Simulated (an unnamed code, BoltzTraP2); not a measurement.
# NaCuBr2 (invented, CuAu-ordered zincblende type): band edges, effective masses and transport, part 2 of 3

Aim: where do the bands of NaCuBr2 (invented, CuAu-ordered zincblende type) have their extrema, how heavy are electrons and holes, and what Seebeck coefficient follows?

unnamed code; DFT PBE, scalar-relativistic, plane waves, PAW.

So far, gap on the ground-state mesh (eV): step 2 (a first look on a coarse mesh) 1.20; step 3 (relaxing cell and atoms) 1.27. The relaxed cell has a = 4.329, c = 6.190 Å (conventional setting).

### Step 4. Relaxation

Gaps and masses hang on the geometry, which is therefore relaxed at this level first.

The input, input.yaml:

```yaml
crystal:
  lattice:
    - [4.3285150707, 0.0, 0.0]
    - [0.0, 4.3285150707, 0.0]
    - [0.0, 0.0, 6.1895259585]
  atoms:
    - { symbol: Na, position: [0.0, 0.0, 0.0] }
    - { symbol: Cu, position: [0.5, 0.5, 0.5] }
    - { symbol: Br, position: [0.0, 0.5, 0.294484025] }
    - { symbol: Br, position: [0.5, 0.0, 0.705515975] }
kpoints:
  mp_grid: { grid: [6, 6, 6] }
hamiltonian:
  xc: pbe
scf:
  occupations: { method: gaussian, width: 0.02 }
output:
  forces: true
  stress: true
  eigenvalues: true
  write_density: true
  write_potential: true
  elf: true
  volumetric_format: npy
relax:
  adjacent_minimum: "off"
  f_tol: 0.005
  max_steps: 80
  cell: { stress_tol: 0.05 }
```

The run is started by

```bash
> dft run input.yaml --threads 2 --pin off --max-ram 5120MiB --backend cpu --events-out ev --progress --plain --runs-dir out
```

Numbers of over 12 decimals in the logs are rounded to 6 here.

The log of the run:

```text
[...]
Crystal: 4 atoms, lattice volume = 115.967 Å³
Basis set: ecut = 420 eV, 2261 PW (Γ), exchange–correlation on 60×60×90 points (8 copies of the dense FFT grid, shifted against one another)
Bands: 26, of which v1, the nominal top of the filled ones, is band 21 counted from 1 (20 counted from 0)
Symmetry: 8 space group operations
[...]
k-points: 40 of 216 (time reversal used)
[...]
SCF iter   1: F=—  HF=-13681.397170 eV  |F-HF|=—  |Δ(HF+E_count)|=         —  Δρ=1.34e-3  dr2=2.07e-3  ethr=1.77e-3  ⟨swp⟩=6.8  Hψ=4977  notcnv=0
[...]
SCF iter   7: F=-13681.398902 eV  HF=-13681.398902 eV  |F-HF|=1.10e-9  |Δ(HF+E_count)|=   4.02e-7  Δρ=9.71e-6  dr2=6.09e-8  ethr=2.38e-10  ⟨swp⟩=13.2  Hψ=8251  notcnv=0
SCF 1 converged in 7 iterations: F = -13681.398902 eV  dr2 = 6.09e-8
[...]
relax step   1: F+E_penalty+E_count = -13681.39890184 eV  Δ(F+E_penalty+E_count) = +0.000e0 eV  max|allowed force component| = 1.293e-2 eV/Å  Δτ_max = 0.0000 Å  P = -0.022 GPa  Ω = 115.967 Å³  (7 SCF iters, dr2 threshold 1.00e-7 eV, accepted)
Crystal: 4 atoms, lattice volume = 115.969 Å³
[...]
SCF iter   5: F=-13681.399223 eV  HF=-13681.399223 eV  |F-HF|=7.24e-9  |Δ(HF+E_count)|=   1.59e-7  Δρ=2.06e-6  dr2=6.41e-9  ethr=5.48e-11  ⟨swp⟩=7.0  Hψ=7083  notcnv=0
SCF 2 converged in 5 iterations: F = -13681.399223 eV  dr2 = 6.41e-9
relax step   2: F+E_penalty+E_count = -13681.39922322 eV  Δ(F+E_penalty+E_count) = -3.214e-4 eV  max|allowed force component| = 2.403e-3 eV/Å  Δτ_max = 0.0016 Å  P = -0.014 GPa  Ω = 115.969 Å³  energy of the carried Pulay correction = -2.805e-7 eV  (5 SCF iters, dr2 threshold 2.30e-8 eV, accepted)
Crystal: 4 atoms, lattice volume = 115.890 Å³
Basis set: ecut = 420 eV, 2237 PW (Γ), exchange–correlation on 60×60×90 points (8 copies of the dense FFT grid, shifted against one another)
[...]
SCF iter   6: F=-13681.399838 eV  HF=-13681.399838 eV  |F-HF|=1.26e-9  |Δ(HF+E_count)|=   2.26e-7  Δρ=3.57e-6  dr2=1.42e-8  ethr=3.79e-11  ⟨swp⟩=7.0  Hψ=7168  notcnv=0
SCF 3 converged in 6 iterations: F = -13681.399838 eV  dr2 = 1.42e-8
relax step   3: F+E_penalty+E_count = -13681.39983844 eV  Δ(F+E_penalty+E_count) = -6.152e-4 eV  max|allowed force component| = 2.436e-3 eV/Å  Δτ_max = 0.0020 Å  P = -0.002 GPa  Ω = 115.890 Å³  energy of the carried Pulay correction = +1.201e-5 eV  (6 SCF iters, dr2 threshold 1.59e-8 eV, accepted)
[...]
SCF iter   7: F=-13681.399791 eV  HF=-13681.399791 eV  |F-HF|=5.28e-11  |Δ(HF+E_count)|=   3.10e-9  Δρ=1.11e-7  dr2=1.43e-11  ethr=1.00e-12  ⟨swp⟩=5.0  Hψ=5700  notcnv=0
SCF 4 converged in 7 iterations: F = -13681.399791 eV  dr2 = 1.43e-11
relax step   4: F+E_penalty+E_count = -13681.39979120 eV  Δ(F+E_penalty+E_count) = +4.724e-5 eV  max|allowed force component| = 2.466e-3 eV/Å  Δτ_max = 0.0000 Å  P = -0.002 GPa  Ω = 115.890 Å³  stress off target by 6.06e-3 GPa  SCF on the basis re-selected at this cell (its energy is not comparable with the rows above)  (7 SCF iters)
[...]
SCF converged after 7 iterations
Free energy (F): -13681.399791 eV
[...]
Internal energy: -13681.399791 eV  (E = F + TS)
E sigma→0 (E₀):  -13681.399791 eV
Fermi energy:    4.199169 eV
[...]
--- Forces (eV/Å), atoms counted from 1 ---
  atom   1  Na     0.00000000    -0.00000000    -0.00000000
  atom   2  Cu     0.00000000    -0.00000000    -0.00000000
  atom   3  Br    -0.00000000     0.00000000    -0.00246611
  atom   4  Br    -0.00000000     0.00000000     0.00246611
  max |Σ_I F_I| component: 1.69e-17 eV/Å
--- Stress (GPa, compression-positive) ---
       -0.000103       0.000000       0.000000
        0.000000      -0.000103       0.000000
        0.000000       0.000000      -0.006062
  P = ⅓ Tr σ = -0.0021 GPa (-0.021 kbar)
--- Band table (eV; the first three rows and the last of 40) ---
  k-point 0: bands = [... 17 lower, 2.7707, 3.5611, 3.5633, 3.5633, 4.8348, 7.1043, 8.2952, 10.7334, ... 1 higher]
  k-point 1: bands = [... 17 lower, 2.7677, 3.4829, 3.5564, 3.5564, 5.1437, 7.1599, 8.3411, 10.4949, ... 1 higher]
  k-point 2: bands = [... 17 lower, 2.7616, 3.3883, 3.5426, 3.5426, 5.8187, 7.1606, 8.5184, 9.7673, ... 1 higher]
  k-point 39: bands = [... 17 lower, 2.6723, 2.6769, 2.9629, 3.0771, 8.5555, 8.5555, 8.9621, 9.9441, ... 1 higher]
--- Relaxed structure (3 steps of the walk, 3 accepted, 1 SCFs on fresh bases) ---
[...]
cell:  # Å, volume = 115.8898 Å³
    - [4.296642, 0.0, 0]
    - [0.0, 4.296642, 0.0]
    - [0, 0.0, 6.277501]
  atoms:
    - { symbol: Na, position: [0, 0.0, 0] }
    - { symbol: Cu, position: [0.5, 0.5, 0.5] }
    - { symbol: Br, position: [0, 0.5, 0.294423] }
    - { symbol: Br, position: [0.5, 0.0, 0.705577] }
```

The job ended after 24 s (2 threads of Arm Neoverse V2, shared host; peak memory 0.41 GiB; 47 s of CPU time).

Relaxation path:

| step | energy less that of the first step (eV) | largest force component (eV/Å) | pressure (GPa) | volume (Å³) |
| --- | --- | --- | --- | --- |
| 1 | 0.0000 | 0.0129 | -0.02 | 115.97 |
| 2 | -0.0003 | 0.0024 | -0.01 | 115.97 |
| 3 | -0.0009 | 0.0024 | 0.00 | 115.89 |
| 4* | -0.0009 | 0.0025 | 0.00 | 115.89 |

Relaxation steps marked * repeat the geometry before them on a plane-wave basis chosen anew for their cell, so energy and pressure can jump there.

The run keeps the 8 symmetry operations that it works with, so distortions that break them were not tested.

```csv
"conventional cell, symmetrised",before,after,change
a (Å),4.329,4.297,-0.7 %
b (Å),4.329,4.297,-0.7 %
c (Å),6.190,6.278,+1.4 %
volume (Å³/atom),28.99,28.97,-0.1 %
```

The relaxed structure:

```xyz
4
Lattice="4.2966 0.0000 0.0000 0.0000 4.2966 0.0000 0.0000 0.0000 6.2775" Properties=species:S:1:pos:R:3 pbc="T T T"
Na    0.0000    0.0000    0.0000
Cu    2.1483    2.1483    3.1388
Br    0.0000    2.1483    1.8482
Br    2.1483    0.0000    4.4293
```

Numbers from this step:

- free energy: -13681.3998 eV
- pressure: -0.002090 GPa
- energy per atom: -3420.3499 eV
- volume per atom: 28.97 Å³
- gap on the ground-state mesh: 1.272 eV
- direct gap on the ground-state mesh: 1.272 eV

Valence density in the ac plane at fractional y = 0.000, with atoms of Na and Br within 0.2 Å of it. It is the smooth field of the valence electrons, not physical close to the nuclei.

Values in e/Å³, 20 rows by 14 columns, each cell a mean:
```
13  7  1  0  0  0  0  0  0  0  0  0  2  9
 3  2  0  0  0  0  0  0  0  0  0  0  1  2
 0  0  0  0  0  0  1  1  1  0  0  0  0  0
 0  0  0  0  1  1  1  1  1  1  0  0  0  0
 0  0  0  0  1  1  1  1  1  1  1  0  0  0
 0  0  0  0  1  1  1  0  1  1  1  0  0  0
 0  0  0  0  1  1  1  1  1  1  1  0  0  0
 0  0  0  0  0  1  1  1  1  1  0  0  0  0
 0  0  0  0  0  0  1  1  1  0  0  0  0  0
 0  0  0  0  0  0  0  0  0  0  0  0  0  0
 0  0  0  0  0  0  0  0  0  0  0  0  0  0
 0  0  0  0  0  0  0  0  0  0  0  0  0  0
 0  0  0  0  0  0  0  0  0  0  0  0  0  0
 0  0  0  0  0  0  0  0  0  0  0  0  0  0
 0  0  0  0  0  0  0  0  0  0  0  0  0  0
 0  0  0  0  0  0  0  0  0  0  0  0  0  0
 0  0  0  0  0  0  0  0  0  0  0  0  0  0
 1  1  0  0  0  0  0  0  0  0  0  0  0  1
10  5  1  0  0  0  0  0  0  0  0  0  2  7
18 10  1  0  0  0  0  0  0  0  0  0  4 13
```
Columns run along a (4.3 Å), rows up along c (6.3 Å). Atoms in or near the plane, at fractional coordinates: Na at (0.00, 0.00), Br at (0.50, 0.71).

Electrostatic potential energy in the ac plane at fractional y = 0.000, with atoms of Na and Br within 0.2 Å of it. With pseudopotentials it is smooth inside the atoms' cores, unlike the true potential.

Ten even steps from '0' (-71 eV) to '9' (9 eV), each cell a mean:
```
03799999999862
57899999999986
88999988899998
99998643479999
99997300158999
99997100038999
99997200048999
99998632479999
99999887899999
99999999999999
99999999999999
99999999999999
99999999999999
99999999999999
99999999999999
99999999999999
99999999999999
78899999999987
24899999999863
02789999999850
```
Columns run along a (4.3 Å; values clipped at the 3rd and 97th percentile), rows up along c (6.3 Å). Atoms in or near the plane, at fractional coordinates: Na at (0.00, 0.00), Br at (0.50, 0.71).

ELF in the ac plane at fractional y = 0.000, with atoms of Na and Br within 0.2 Å of it. It is the smooth field of the valence electrons, not physical close to the nuclei.

Values, 20 rows by 14 columns, each cell a mean:
```
0.41 0.55 0.43 0.07 0.11 0.45 0.62 0.64 0.59 0.31 0.06 0.15 0.55 0.51
0.57 0.49 0.17 0.08 0.40 0.73 0.79 0.79 0.78 0.65 0.25 0.05 0.31 0.54
0.21 0.11 0.05 0.35 0.76 0.86 0.88 0.88 0.87 0.85 0.64 0.20 0.05 0.15
0.02 0.05 0.30 0.72 0.88 0.88 0.78 0.71 0.83 0.90 0.84 0.60 0.16 0.03
0.02 0.15 0.59 0.83 0.90 0.75 0.31 0.16 0.46 0.87 0.89 0.78 0.40 0.08
0.03 0.20 0.64 0.83 0.89 0.56 0.06 0.01 0.17 0.78 0.88 0.79 0.48 0.11
0.02 0.16 0.58 0.80 0.88 0.67 0.20 0.08 0.34 0.82 0.86 0.75 0.41 0.09
0.02 0.10 0.42 0.70 0.83 0.84 0.71 0.62 0.77 0.86 0.80 0.63 0.28 0.05
0.01 0.04 0.21 0.49 0.70 0.80 0.84 0.84 0.83 0.77 0.64 0.39 0.12 0.02
0.01 0.01 0.06 0.22 0.45 0.62 0.70 0.72 0.68 0.57 0.37 0.15 0.03 0.01
0.01 0.01 0.01 0.04 0.13 0.26 0.34 0.37 0.32 0.21 0.09 0.03 0.01 0.01
0.01 0.01 0.01 0.01 0.03 0.07 0.11 0.12 0.10 0.05 0.02 0.01 0.01 0.01
0.02 0.01 0.01 0.01 0.01 0.02 0.02 0.03 0.02 0.01 0.01 0.01 0.01 0.01
0.02 0.02 0.01 0.01 0.01 0.01 0.01 0.01 0.01 0.01 0.01 0.01 0.02 0.02
0.02 0.02 0.02 0.01 0.01 0.01 0.01 0.01 0.01 0.01 0.01 0.01 0.02 0.02
0.01 0.01 0.01 0.01 0.01 0.01 0.00 0.00 0.00 0.01 0.01 0.01 0.01 0.01
0.09 0.05 0.02 0.01 0.01 0.01 0.00 0.00 0.00 0.01 0.01 0.01 0.03 0.07
0.50 0.41 0.16 0.02 0.01 0.01 0.01 0.01 0.01 0.01 0.01 0.04 0.26 0.45
0.50 0.58 0.44 0.09 0.01 0.03 0.07 0.09 0.06 0.02 0.02 0.19 0.55 0.56
0.24 0.49 0.53 0.13 0.02 0.13 0.28 0.32 0.24 0.07 0.03 0.26 0.59 0.41
```
Columns run along a (4.3 Å), rows up along c (6.3 Å). Atoms in or near the plane, at fractional coordinates: Na at (0.00, 0.00), Br at (0.50, 0.71).

### Step 5. Tight relaxation

The runs that follow take small differences, which need a base closer to rest than an ordinary relaxation gives.

The input, input.yaml:

```yaml
crystal:
  lattice:
    - [4.2966421169, 0.0, 0.0]
    - [0.0, 4.2966421169, 0.0]
    - [0.0, 0.0, 6.2775006138]
  atoms:
    - { symbol: Na, position: [0.0, 0.0, 0.0] }
    - { symbol: Cu, position: [0.5, 0.5, 0.5] }
    - { symbol: Br, position: [0.0, 0.5, 0.2944234962] }
    - { symbol: Br, position: [0.5, 0.0, 0.7055765038] }
kpoints:
  mp_grid: { grid: [6, 6, 6] }
hamiltonian:
  xc: pbe
scf:
  occupations: { method: fixed }
output:
  forces: true
  stress: true
  eigenvalues: true
relax:
  adjacent_minimum: "off"
  f_tol: 0.001
  max_steps: 60
  cell: { stress_tol: 0.01 }
```

The log of the run:

```text
[...]
Crystal: 4 atoms, lattice volume = 115.890 Å³
Basis set: ecut = 420 eV, 2237 PW (Γ), exchange–correlation on 60×60×90 points (8 copies of the dense FFT grid, shifted against one another)
Bands: 26, of which v1, the nominal top of the filled ones, is band 21 counted from 1 (20 counted from 0)
Symmetry: 8 space group operations
[...]
k-points: 40 of 216 (time reversal used)
[...]
--- Relaxed structure (2 steps of the walk, 2 accepted, 1 SCFs on fresh bases) ---
[...]
cell:  # Å, volume = 115.8740 Å³
    - [4.296548, 0.0, 0]
    - [0.0, 4.296548, 0.0]
    - [0, 0.0, 6.276918]
  atoms:
    - { symbol: Na, position: [0, 0.0, 0.0] }
    - { symbol: Cu, position: [0.5, 0.5, 0.500000] }
    - { symbol: Br, position: [0, 0.5, 0.294346] }
    - { symbol: Br, position: [0.5, 0.0, 0.705654] }
[key lines of the parts left out:]
SCF converged after 7 iterations
Free energy (F): -13681.399793 eV
Fermi energy:    3.563983 eV
P = ⅓ Tr σ = -0.0007 GPa (-0.007 kbar)
```

Elapsed: 17 s, on 2 threads; peak memory 0.41 GiB.

Little changed from the start: no atom moved by 0.005 Å and no cell edge by 0.1 %.

This step gave:

| Quantity | Value |
| --- | --- |
| pressure | -7.13e-4 GPa |

### Step 6. Band mesh and path

Transport needs the bands over the whole zone. They are solved at fixed density on 14×14×10 points, with empty bands.

The input, input.yaml:

```yaml
crystal:
  lattice:
    - [4.2965483285, 0.0, 0.0]
    - [0.0, 4.2965483285, 0.0]
    - [0.0, 0.0, 6.2769176104]
  atoms:
    - { symbol: Na, position: [0.0, 0.0, 0.0] }
    - { symbol: Cu, position: [0.5, 0.5, 0.5] }
    - { symbol: Br, position: [0.0, 0.5, 0.2943461233] }
    - { symbol: Br, position: [0.5, 0.0, 0.7056538767] }
kpoints:
  mp_grid: { grid: [6, 6, 6] }
  band_path:
    path:
      - [[0.0, 0.0, 0.0], [0.0, 0.5, 0.0], [0.5, 0.5, 0.0], [0.0, 0.0, 0.0], [0.0, 0.0, 0.5], [0.0, 0.5, 0.5], [0.5, 0.5, 0.5], [0.0, 0.0, 0.5]]
      - [[0.0, 0.5, 0.0], [0.0, 0.5, 0.5]]
      - [[0.5, 0.5, 0.0], [0.5, 0.5, 0.5]]
    npoints: 8
hamiltonian:
  xc: pbe
scf:
  occupations: { method: gaussian, width: 0.01 }
  n_extra_bands: 10
output:
  eigenvalues: true
  boltztrap: { nscf_kmesh: [14, 14, 10] }
checkpoint:
  read: start.run
  write: ck
  compress: false
  write_wavefunctions: false
  write_every: 100000
```

The log of the run:

```text
Warning: checkpoint.read: basis.xc_grid differs: saved 2, current 1 (points along each axis for each point of the dense box; where the key is left out runs that use forces, runs that use the stress, dielectric runs by a finite field, finite-displacement phonons, runs of phonons.displacement_patterns under a GGA or a meta-GGA, phonons by method: dfpt, dielectric runs by the response, runs on support functions, runs on [...]
[...]
Crystal: 4 atoms, lattice volume = 115.874 Å³
Basis set: ecut = 420 eV, 2237 PW (Γ)
Bands: 31, of which v1, the nominal top of the filled ones, is band 21 counted from 1 (20 counted from 0)
Symmetry: 8 space group operations
[...]
k-points: 40 of 216 (time reversal used)
[...]
SCF iter   3: F=-13681.399963 eV  HF=-13681.399963 eV  |F-HF|=9.64e-9  |Δ(HF+E_count)|=   2.24e-9  Δρ=8.13e-7  dr2=7.55e-10  ethr=1.54e-11  ⟨swp⟩=1.0  Hψ=3386  notcnv=0
SCF 1 converged in 3 iterations: F = -13681.399963 eV  dr2 = 7.55e-10
[...]
NSCF: frozen V_eff on 75 k-points
[...]
SCF converged after 3 iterations
Free energy (F): -13681.399963 eV
[...]
Internal energy: -13681.399963 eV  (E = F + TS)
E sigma→0 (E₀):  -13681.399963 eV
Fermi energy:    4.200040 eV
[...]
--- Band table (eV; the first three rows and the last of 40) ---
  k-point 0: bands = [... 17 lower, 2.7716, 3.5617, 3.5640, 3.5640, 4.8360, 7.1053, 8.2970, 10.7346, ... 6 higher]
  k-point 1: bands = [... 17 lower, 2.7686, 3.4835, 3.5571, 3.5571, 5.1449, 7.1610, 8.3430, 10.4968, ... 6 higher]
  k-point 2: bands = [... 17 lower, 2.7625, 3.3890, 3.5434, 3.5434, 5.8199, 7.1618, 8.5204, 9.7701, ... 6 higher]
  k-point 39: bands = [... 17 lower, 2.6735, 2.6780, 2.9637, 3.0779, 8.5568, 8.5568, 8.9614, 9.9462, ... 6 higher]
```

The job ended after 35 s (2 threads; peak memory 0.6 GiB; 69 s of CPU time).

Numbers from this step:

- free energy: -13681.4000 eV
- energy per atom: -3420.3500 eV

The electronic bands at the labelled points (eV, zero at the Fermi level of the run; v1 is the highest filled band, c1 the lowest empty one):

```
    point     v4     v3     v2     v1    c1    c2    c3    c4
        Γ  -1.43  -0.64  -0.64  -0.64  0.64  2.90  4.10  6.54
  halfway  -1.40  -1.05  -0.78  -0.71  1.75  3.60  4.74  5.83
        X  -1.30  -1.23  -0.90  -0.84  2.88  4.22  4.45  5.36
  halfway  -1.43  -1.22  -1.20  -1.02  3.57  3.71  3.92  5.77
        M  -1.52  -1.52  -1.19  -1.15  3.21  3.21  3.69  5.20
  halfway  -1.35  -1.16  -1.04  -0.91  2.61  4.25  4.46  5.79
        Γ  -1.43  -0.64  -0.64  -0.64  0.64  2.90  4.10  6.54
  halfway  -1.43  -0.77  -0.65  -0.65  1.26  2.99  4.21  5.96
        Z  -1.44  -0.84  -0.66  -0.66  2.14  2.74  4.65  4.98
  halfway  -1.39  -1.04  -0.74  -0.72  2.31  3.36  5.31  5.44
        R  -1.28  -1.23  -0.82  -0.74  2.11  3.69  5.45  5.96
  halfway  -1.45  -1.25  -1.15  -0.98  3.49  4.54  4.79  5.08
        A  -1.53  -1.52  -1.24  -1.12  4.36  4.36  4.76  5.75
  halfway  -1.35  -1.20  -0.96  -0.88  3.52  3.57  4.93  5.56
        Z  -1.44  -0.84  -0.66  -0.66  2.14  2.74  4.65  4.98
jump to X  -1.30  -1.23  -0.90  -0.84  2.88  4.22  4.45  5.36
  halfway  -1.29  -1.23  -0.83  -0.82  2.45  3.94  4.93  5.58
        R  -1.28  -1.23  -0.82  -0.74  2.11  3.69  5.45  5.96
jump to M  -1.52  -1.52  -1.19  -1.15  3.21  3.21  3.69  5.20
  halfway  -1.52  -1.52  -1.20  -1.15  3.65  3.65  4.10  5.52
        A  -1.53  -1.52  -1.24  -1.12  4.36  4.36  4.76  5.75
```

The path shows a direct gap of 1.27 eV (valence top at Γ, conduction bottom at Γ).

### Step 7. Effective masses

Central differences along 13 directions give the curvature at each extremum. Two step lengths are used, which the caption names.

input.yaml, the sections that differ from step 6:

```yaml
kpoints:
  mp_grid: { grid: [6, 6, 6] }
output:
  eigenvalues: true
  eigenstates:
    kpoints:
      - [0.0, 0.0, 0.0]
      - [0.005470535, 0.0, 0.0]
      - [0.0, 0.005470535, 0.0]
      - [0.0, 0.0, 0.00799202]
      - [0.003868253, 0.003868253, 0.0]
      - [0.003868253, -0.003868253, 0.0]
      - [0.003868253, 0.0, 0.005651211]
      - [0.003868253, 0.0, -0.005651211]
      [... 151 more points cut here ...]
# crystal, hamiltonian, scf, checkpoint: as in step 6
```

The log of the run:

```text
[...]
Crystal: 4 atoms, lattice volume = 115.874 Å³
Basis set: ecut = 420 eV, 2237 PW (Γ)
Bands: 31, of which v1, the nominal top of the filled ones, is band 21 counted from 1 (20 counted from 0)
Symmetry: 8 space group operations
[...]
k-points: 40 of 216 (time reversal used)
[...]
SCF iter   3: F=-13681.399963 eV  HF=-13681.399963 eV  |F-HF|=9.64e-9  |Δ(HF+E_count)|=   2.24e-9  Δρ=8.13e-7  dr2=7.55e-10  ethr=1.54e-11  ⟨swp⟩=1.0  Hψ=3386  notcnv=0
SCF 1 converged in 3 iterations: F = -13681.399963 eV  dr2 = 7.55e-10
[...]
SCF converged after 3 iterations
Free energy (F): -13681.399963 eV
[...]
Internal energy: -13681.399963 eV  (E = F + TS)
E sigma→0 (E₀):  -13681.399963 eV
Fermi energy:    4.200040 eV
[...]
--- Band table (eV; the first three rows and the last of 40) ---
  k-point 0: bands = [... 17 lower, 2.7716, 3.5617, 3.5640, 3.5640, 4.8360, 7.1053, 8.2970, 10.7346, ... 6 higher]
  k-point 1: bands = [... 17 lower, 2.7686, 3.4835, 3.5571, 3.5571, 5.1449, 7.1610, 8.3430, 10.4968, ... 6 higher]
  k-point 2: bands = [... 17 lower, 2.7625, 3.3890, 3.5434, 3.5434, 5.8199, 7.1618, 8.5204, 9.7701, ... 6 higher]
  k-point 39: bands = [... 17 lower, 2.6735, 2.6780, 2.9637, 3.0779, 8.5568, 8.5568, 8.9614, 9.9462, ... 6 higher]
```

The job ended after 26 s (2 threads; peak memory 0.52 GiB; 52 s of CPU time).

Numbers from this step:

```yaml
gap: 1.272 eV
least_direct_gap_at_the_extrema: 1.272 eV
```

Principal masses from central differences at 0.008 and 0.03 1/Å; none where several bands meet, where no mass tensor could be fitted or where the gap at the point is too small for a parabola. Band extrema:

```csv
band,point,k1,k2,k3,valleys in the zone,degeneracy,E - E_VBM (eV),direct gap there (eV),m1 (m_e),m2 (m_e),m3 (m_e),DOS mass of one valley (m_e),conductivity mass (m_e),non-parabolicity (1/eV)
conduction,Γ,0,0,0,1,1,1.272,1.272,0.286,0.286,0.306,0.293,0.293,-
valence,Γ,0,0,0,1,2,0,1.272,-,-,-,-,-,-
valence,R,0,-0.5,-0.5,2,1,-0.1045,2.848,-,-,-,-,-,-
```

Cartesian directions of the cell. Directional masses, by row:

```csv
band,point,branch from the edge,offset from the edge (eV),m along 100 (m_e),m along 010 (m_e),m along 001 (m_e),m along 110 (m_e),m along 101 (m_e),m along 011 (m_e),m along 111 (m_e)
conduction,Γ,1,0,0.286,0.286,0.306,0.286,0.296,0.296,0.293
valence,Γ,1,0,-,-,14,-,-,-,-
valence,Γ,2,0,6.52,6.52,14,0.839,8.9,8.9,1.25
valence,Γ,3,0.0024,0.172,0.172,1.01,0.18,0.27,0.27,0.232
valence,R,1,0,1.88,-,2.18,3.68,2.03,4.25,3
valence,R,2,0.0833,0.638,-,19.6,1.66,1.23,-,2.38
```

The band alignment (eV, zero at the valence-band maximum):

```csv
,energy (eV)
conduction Γ,1.27
valence Γ,0.00
valence Γ,0.00
valence Γ,0.00
valence R,-0.10
valence R,-0.19
```

The refined gap is 1.272 eV, within a few meV of the value on the ground-state mesh.

[end of part 2 of 3]

[Launcher and loader lines and one remark on files are left out of these logs.]

[Logs are printed without paths, hosts, clocks, repeated set-up lines and the standing remarks that a program may print on its own settings, such as how far it seeks lower states.]

[Hosts, paths, dates, database ids (printed as entryN), source tags and the programs' standing remarks are cut or masked in the printed files.]
